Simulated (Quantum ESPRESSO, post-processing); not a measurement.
# 1T-HfS2, 1 layer: parallel layout and speed, part 3 of 3

Aim: which layout of ranks, pools and threads brings 1T-HfS2, 1 layer to self-consistency fastest, and whether the result stays the same.

Quantum ESPRESSO 7.5; plane-wave DFT, PBE, GBRV ultrasoft pseudopotentials.

So far. Step 6 (Ground state: 2 ranks, 1 pool, 2 threads a rank): Counted from each run's own zero (the valence top), the vacuum level differs from the first run's by +3 meV. Step 7 (Ground state: 1 rank, 1 pool, 4 threads a rank): Counted from each run's own zero (the valence top), the vacuum level differs from the first run's by +2 meV.

## (8) Self-consistent run: 2 ranks, 2 pools, 1 thread a rank

c6.in

```
&control
  prefix = 'c6'
  outdir = './out'
  pseudo_dir = './pseudo'
  calculation = 'scf'
  tprnfor = .true.
/
&system
  ibrav = 0
  nat = 3
  ntyp = 2
  ecutwfc = 40
  ecutrho = 200
  occupations = 'smearing'
  smearing = 'fd'
  degauss = 0.004
  assume_isolated = 'esm'
  esm_bc = 'bc1'
/
&electrons
  conv_thr = 1e-07
  mixing_beta = 0.4
  electron_maxstep = 120
  mixing_mode = 'local-TF'
/
ATOMIC_SPECIES
  S   32.0600  s_pbe_v1.4.uspp.F.UPF
  Hf  178.4900  hf_pbe_v1.uspp.F.UPF
CELL_PARAMETERS angstrom
  3.64000000000000 0.00000000000000 0.00000000000000
  -1.82000000000000 3.15233246977536 0.00000000000000
  0.00000000000000 0.00000000000000 20.21215919074174
ATOMIC_POSITIONS crystal
  S   0.666666666667 0.333333333333 -0.079461060059
  Hf  0.000000000000 0.000000000000 0.000000000000
  S   0.333333333333 0.666666666667 0.079461060059
K_POINTS automatic
  6 6 1 0 0 0
```

Run with:

```sh
$ OMP_NUM_THREADS=1 mpirun -n 2 pw.x -nk 2 -in c6.in > c6.out
```

The program printed:

```text
[banner, memory and clock lines left out]
Program PWSCF v.7.5 starts
[...]
Message from routine setup:
[...]
number of electrons       =        24.00
     number of Kohn-Sham states=           16
     kinetic-energy cutoff     =      40.0000  Ry
     charge density cutoff     =     200.0000  Ry
[...]
number of k points=     7  Fermi-Dirac smearing, width (Ry)=  0.0040
[...]
Dense  grid:    74811 G-vectors     FFT dimensions: (  32,  32, 180)
[...]
negative rho (up, down):  1.138E-01 0.000E+00
     Starting wfcs are   21 randomized atomic wfcs
[...]
negative rho (up, down):  1.041E-01 0.000E+00
[...]
estimated scf accuracy    <       1.05016283 Ry
[...]
negative rho (up, down):  8.193E-02 0.000E+00
[...]
estimated scf accuracy    <       0.70067277 Ry
[...]
negative rho (up, down):  8.346E-02 0.000E+00
[...]
estimated scf accuracy    <       0.32092756 Ry
[...]
negative rho (up, down):  8.791E-02 0.000E+00
[...]
estimated scf accuracy    <       0.30195310 Ry
[...]
negative rho (up, down):  1.037E-01 0.000E+00
[...]
estimated scf accuracy    <       0.08352217 Ry
[...]
negative rho (up, down):  1.114E-01 0.000E+00
[...]
estimated scf accuracy    <       0.02245128 Ry
[...]
negative rho (up, down):  1.114E-01 0.000E+00
[...]
estimated scf accuracy    <       0.05338456 Ry
[...]
negative rho (up, down):  1.074E-01 0.000E+00
[...]
estimated scf accuracy    <       0.04804721 Ry
[...]
negative rho (up, down):  1.093E-01 0.000E+00
[...]
estimated scf accuracy    <       0.58215772 Ry
[...]
negative rho (up, down):  1.104E-01 0.000E+00
[...]
estimated scf accuracy    <       0.03343817 Ry
[...]
negative rho (up, down):  1.123E-01 0.000E+00
[...]
estimated scf accuracy    <       0.02019709 Ry
[...]
negative rho (up, down):  1.120E-01 0.000E+00
[...]
estimated scf accuracy    <       0.01510343 Ry
[...]
negative rho (up, down):  1.126E-01 0.000E+00
[...]
estimated scf accuracy    <       0.00910196 Ry
[...]
negative rho (up, down):  1.128E-01 0.000E+00
[...]
estimated scf accuracy    <       0.01202449 Ry
[...]
negative rho (up, down):  1.134E-01 0.000E+00
[...]
estimated scf accuracy    <       0.01884048 Ry
[...]
negative rho (up, down):  1.133E-01 0.000E+00
[...]
estimated scf accuracy    <       0.01806966 Ry
[...]
negative rho (up, down):  1.123E-01 0.000E+00
[...]
estimated scf accuracy    <       0.00514310 Ry
[...]
negative rho (up, down):  1.097E-01 0.000E+00
[...]
estimated scf accuracy    <       0.00821069 Ry
[...]
negative rho (up, down):  1.099E-01 0.000E+00
[...]
estimated scf accuracy    <       0.00059873 Ry
[...]
negative rho (up, down):  1.111E-01 0.000E+00
[...]
estimated scf accuracy    <       0.00169391 Ry
[...]
negative rho (up, down):  1.110E-01 0.000E+00
[...]
estimated scf accuracy    <       0.00009535 Ry
[...]
negative rho (up, down):  1.114E-01 0.000E+00
[...]
estimated scf accuracy    <       0.00001386 Ry
[...]
negative rho (up, down):  1.114E-01 0.000E+00
[...]
estimated scf accuracy    <       0.00000446 Ry
[...]
negative rho (up, down):  1.113E-01 0.000E+00
[...]
estimated scf accuracy    <       0.00000629 Ry
[...]
negative rho (up, down):  1.113E-01 0.000E+00
[...]
estimated scf accuracy    <       0.00000110 Ry
[...]
negative rho (up, down):  1.113E-01 0.000E+00
[...]
the Fermi energy is    -5.8674 ev
!    total energy              =    -207.48963286 Ry
     estimated scf accuracy    <       0.00000008 Ry
     smearing contrib. (-TS)   =      -0.00000419 Ry
     internal energy E=F+TS    =    -207.48962867 Ry
[...]
one-electron contribution =     454.54945822 Ry
     hartree contribution      =    -231.51373707 Ry
     xc contribution           =     -92.45272178 Ry
     ewald contribution        =    -338.07262805 Ry
     convergence has been achieved in  26 iterations
     negative rho (up, down):  1.113E-01 0.000E+00
[...]
Total force =     0.094575     Total SCF correction =     0.000670
[...]
```

Elapsed: 82 s, on 2 MPI ranks of Intel Xeon Platinum 8375C at 2.90GHz (Ice Lake), shared host; peak memory 0.46 GiB; 2.7 min of CPU time.

Numbers from this step:

```
Fermi energy                                                   : -5.867 eV
valence top, on the run's zero                                 : -6.277 eV
conduction bottom, on the run's zero                           : -5.434 eV
vacuum line at the lower end of the cell, over the valence top : 6.277 eV
vacuum line at the upper end of the cell, over the valence top : 6.277 eV
```

The program's own clock; routines nest. Time by routine:

```csv
routine,wall time (s),calls
PWSCF,81.37,1
electrons,76.11,1
c_bands,24.11,26
cegterg,20.56,104
sum_band,17.47,26
mix_rho,16.65,26
h_psi,16.24,732
newd,15.52,27
vloc_psi,13.7,732
fftw,12.61,12380
ffts,6.92,3120
init_run,3.73,1
v_of_rho,2.8,27
fft,1.91,360
```

Counted from each run's own zero (the valence top), the vacuum level differs from the first run's by -0 meV.

## (9) Self-consistent run: 1 rank, 1 pool, 1 thread a rank

c7.in is the input of step 8 with these lines changed:

```diff
@@ -1,3 +1,3 @@
 &control
-  prefix = 'c6'
+  prefix = 'c7'
   outdir = './out'
```

Run with:

```sh
$ OMP_NUM_THREADS=1 pw.x -nk 1 -in c7.in > c7.out
```

The program printed:

```text
[banner, memory and clock lines left out]
Program PWSCF v.7.5 starts
[...]
Message from routine setup:
[...]
number of electrons       =        24.00
     number of Kohn-Sham states=           16
     kinetic-energy cutoff     =      40.0000  Ry
     charge density cutoff     =     200.0000  Ry
[...]
number of k points=     7  Fermi-Dirac smearing, width (Ry)=  0.0040
[...]
Dense  grid:    74811 G-vectors     FFT dimensions: (  32,  32, 180)
[...]
negative rho (up, down):  1.138E-01 0.000E+00
     Starting wfcs are   21 randomized atomic wfcs
[...]
negative rho (up, down):  1.041E-01 0.000E+00
[...]
estimated scf accuracy    <       1.05014446 Ry
[...]
negative rho (up, down):  8.187E-02 0.000E+00
[...]
estimated scf accuracy    <       0.70074796 Ry
[...]
negative rho (up, down):  8.350E-02 0.000E+00
[...]
estimated scf accuracy    <       0.30353156 Ry
[...]
negative rho (up, down):  8.931E-02 0.000E+00
[...]
estimated scf accuracy    <       0.28263099 Ry
[...]
negative rho (up, down):  1.060E-01 0.000E+00
[...]
estimated scf accuracy    <       0.06344483 Ry
[...]
negative rho (up, down):  1.136E-01 0.000E+00
[...]
estimated scf accuracy    <       0.02472375 Ry
[...]
negative rho (up, down):  1.138E-01 0.000E+00
[...]
estimated scf accuracy    <       0.05800273 Ry
[...]
negative rho (up, down):  1.109E-01 0.000E+00
[...]
estimated scf accuracy    <       0.07821162 Ry
[...]
negative rho (up, down):  1.107E-01 0.000E+00
[...]
estimated scf accuracy    <       0.04251491 Ry
[...]
negative rho (up, down):  1.121E-01 0.000E+00
[...]
estimated scf accuracy    <       0.01291288 Ry
[...]
negative rho (up, down):  1.118E-01 0.000E+00
[...]
estimated scf accuracy    <       0.00181070 Ry
[...]
negative rho (up, down):  1.108E-01 0.000E+00
[...]
estimated scf accuracy    <       0.00827928 Ry
[...]
negative rho (up, down):  1.107E-01 0.000E+00
[...]
estimated scf accuracy    <       0.00083099 Ry
[...]
negative rho (up, down):  1.099E-01 0.000E+00
[...]
estimated scf accuracy    <       0.00114315 Ry
[...]
negative rho (up, down):  1.112E-01 0.000E+00
[...]
estimated scf accuracy    <       0.00032281 Ry
[...]
negative rho (up, down):  1.120E-01 0.000E+00
[...]
estimated scf accuracy    <       0.00046818 Ry
[...]
negative rho (up, down):  1.117E-01 0.000E+00
[...]
estimated scf accuracy    <       0.00008339 Ry
[...]
negative rho (up, down):  1.114E-01 0.000E+00
[...]
estimated scf accuracy    <       0.00006476 Ry
[...]
negative rho (up, down):  1.114E-01 0.000E+00
[...]
estimated scf accuracy    <       0.00001691 Ry
[...]
negative rho (up, down):  1.113E-01 0.000E+00
[...]
estimated scf accuracy    <       0.00000782 Ry
[...]
negative rho (up, down):  1.113E-01 0.000E+00
[...]
estimated scf accuracy    <       0.00000035 Ry
[...]
negative rho (up, down):  1.113E-01 0.000E+00
[...]
estimated scf accuracy    <       0.00000261 Ry
[...]
negative rho (up, down):  1.113E-01 0.000E+00
[...]
estimated scf accuracy    <       0.00000144 Ry
[...]
negative rho (up, down):  1.113E-01 0.000E+00
[...]
estimated scf accuracy    <       0.00000227 Ry
[...]
negative rho (up, down):  1.113E-01 0.000E+00
[...]
estimated scf accuracy    <       0.00000256 Ry
[...]
negative rho (up, down):  1.113E-01 0.000E+00
[...]
estimated scf accuracy    <       0.00000223 Ry
[...]
negative rho (up, down):  1.113E-01 0.000E+00
[...]
estimated scf accuracy    <       0.00000332 Ry
[...]
negative rho (up, down):  1.113E-01 0.000E+00
[...]
estimated scf accuracy    <       0.00000310 Ry
[...]
negative rho (up, down):  1.113E-01 0.000E+00
[...]
estimated scf accuracy    <       0.00000261 Ry
[...]
negative rho (up, down):  1.114E-01 0.000E+00
[...]
estimated scf accuracy    <       0.00000397 Ry
[...]
negative rho (up, down):  1.113E-01 0.000E+00
[...]
estimated scf accuracy    <       0.00000056 Ry
[...]
negative rho (up, down):  1.113E-01 0.000E+00
[...]
estimated scf accuracy    <       0.00000018 Ry
[...]
negative rho (up, down):  1.113E-01 0.000E+00
[...]
the Fermi energy is    -5.8674 ev
!    total energy              =    -207.48963303 Ry
     estimated scf accuracy    <       0.00000001 Ry
     smearing contrib. (-TS)   =      -0.00000419 Ry
     internal energy E=F+TS    =    -207.48962883 Ry
[...]
one-electron contribution =     454.55574536 Ry
     hartree contribution      =    -231.52006980 Ry
     xc contribution           =     -92.45267635 Ry
     ewald contribution        =    -338.07262805 Ry
     convergence has been achieved in  33 iterations
     negative rho (up, down):  1.113E-01 0.000E+00
[...]
Total force =     0.094299     Total SCF correction =     0.000116
[...]
```

The job ended after 2.7 min (1 MPI rank; peak memory 0.54 GiB).

Read from the output:

| Property | Result |
| --- | --- |
| gap by band count | 0.8433 eV |

The program's own clock; routines nest. Time by routine:

```csv
routine,wall time (s),calls
PWSCF,158.9,1
electrons,153,1
sum_band,45.29,33
c_bands,43.87,33
cegterg,39.4,231
newd,38.72,34
h_psi,30.65,1339
vloc_psi,25.69,1339
fftw,23.77,25726
mix_rho,22.71,33
ffts,7.64,3955
init_run,3.91,1
v_of_rho,3.36,34
calbec,3.24,1598
```

Counted from each run's own zero (the valence top), the vacuum level differs from the first run's by -0 meV.

## (10) The series side by side

All levels:

```csv
level,vacuum level over the valence top (eV),its change from the first (meV),energy from the first (meV an atom),SCF iterations,wall time (s),peak memory (GiB),CPU time (s)
"4 ranks, 4 pools, 1 thread a rank",6.278,0,0,23,49.64,0.63,197.4
"4 ranks, 2 pools, 1 thread a rank",6.277,-1.05,-7.26e-4,27,58.76,0.75,234
"4 ranks, 1 pool, 1 thread a rank",6.278,0.91,-7.48e-4,32,51.46,0.72,204.9
"2 ranks, 2 pools, 2 threads a rank",6.281,3.707,0.003243,22,79.48,0.66,184.4
"2 ranks, 1 pool, 2 threads a rank",6.281,3.45,-9.30e-4,32,73.6,0.6,185.7
"1 rank, 1 pool, 4 threads a rank",6.279,1.837,-9.75e-4,27,152.1,0.54,249.4
"2 ranks, 2 pools, 1 thread a rank",6.277,-0.15,-2.27e-4,26,82.13,0.46,163.8
"1 rank, 1 pool, 1 thread a rank",6.277,-0.29,-9.98e-4,33,159.6,0.54,159.4
```

## (11) By hand

Efficiency = (t₁ n₁)/(t₂ n₂) an iteration = (159.6/33 × 1) / (51.5/32 × 4) = 0.75.

## (12) Outcome

| Item | Value |
| --- | --- |
| fastest | 4 ranks, 4 pools, 1 thread a rank: 50 s, 23 iterations |
| slowest that converged | 1 rank, 1 pool, 1 thread a rank: 2.7 min, 33 iterations |
| largest change of the vacuum level | 4 meV |

What this shows: The fastest choice is 4 ranks, 4 pools, 1 thread a rank: 50 s, 23 iterations. From 1 to 4 cores the time an iteration falls from 4.8 to 1.6 s, a parallel efficiency of 75 % by this measure and of 78 % in wall time; iterations differ in number and cost. On all 4 cores the layouts span 1.6 s (4 ranks, 1 pool, 1 thread a rank) to 5.6 s an iteration (1 rank, 1 pool, 4 threads a rank), and 0.54 to 0.75 GiB. Some layouts with several threads a rank ran hardly faster than one core, or slower; the cause (binding, or neighbours on the host) was not examined. The vacuum level differs by up to 5 meV between layouts, the slack that the SCF threshold leaves. Iteration counts run from 22 to 33 with the layout alone. The times come from a shared host and are rough. Peak memory is sampled during the run and can miss the peak. The geometry is as built, not relaxed.

[Logs are printed without paths, hosts, clocks, repeated set-up lines and the standing remarks that a program may print on its own settings, such as how far it seeks lower states.]

[Hosts, paths, dates, database ids (printed as entryN), source tags and the programs' standing remarks are cut or masked in the printed files.]

[Maps of the electrostatic potential energy from the unnamed code leave out the sawtooth potential of an applied field or a dipole correction, so their vacuum need not be flat; planar profiles and work functions include it.]
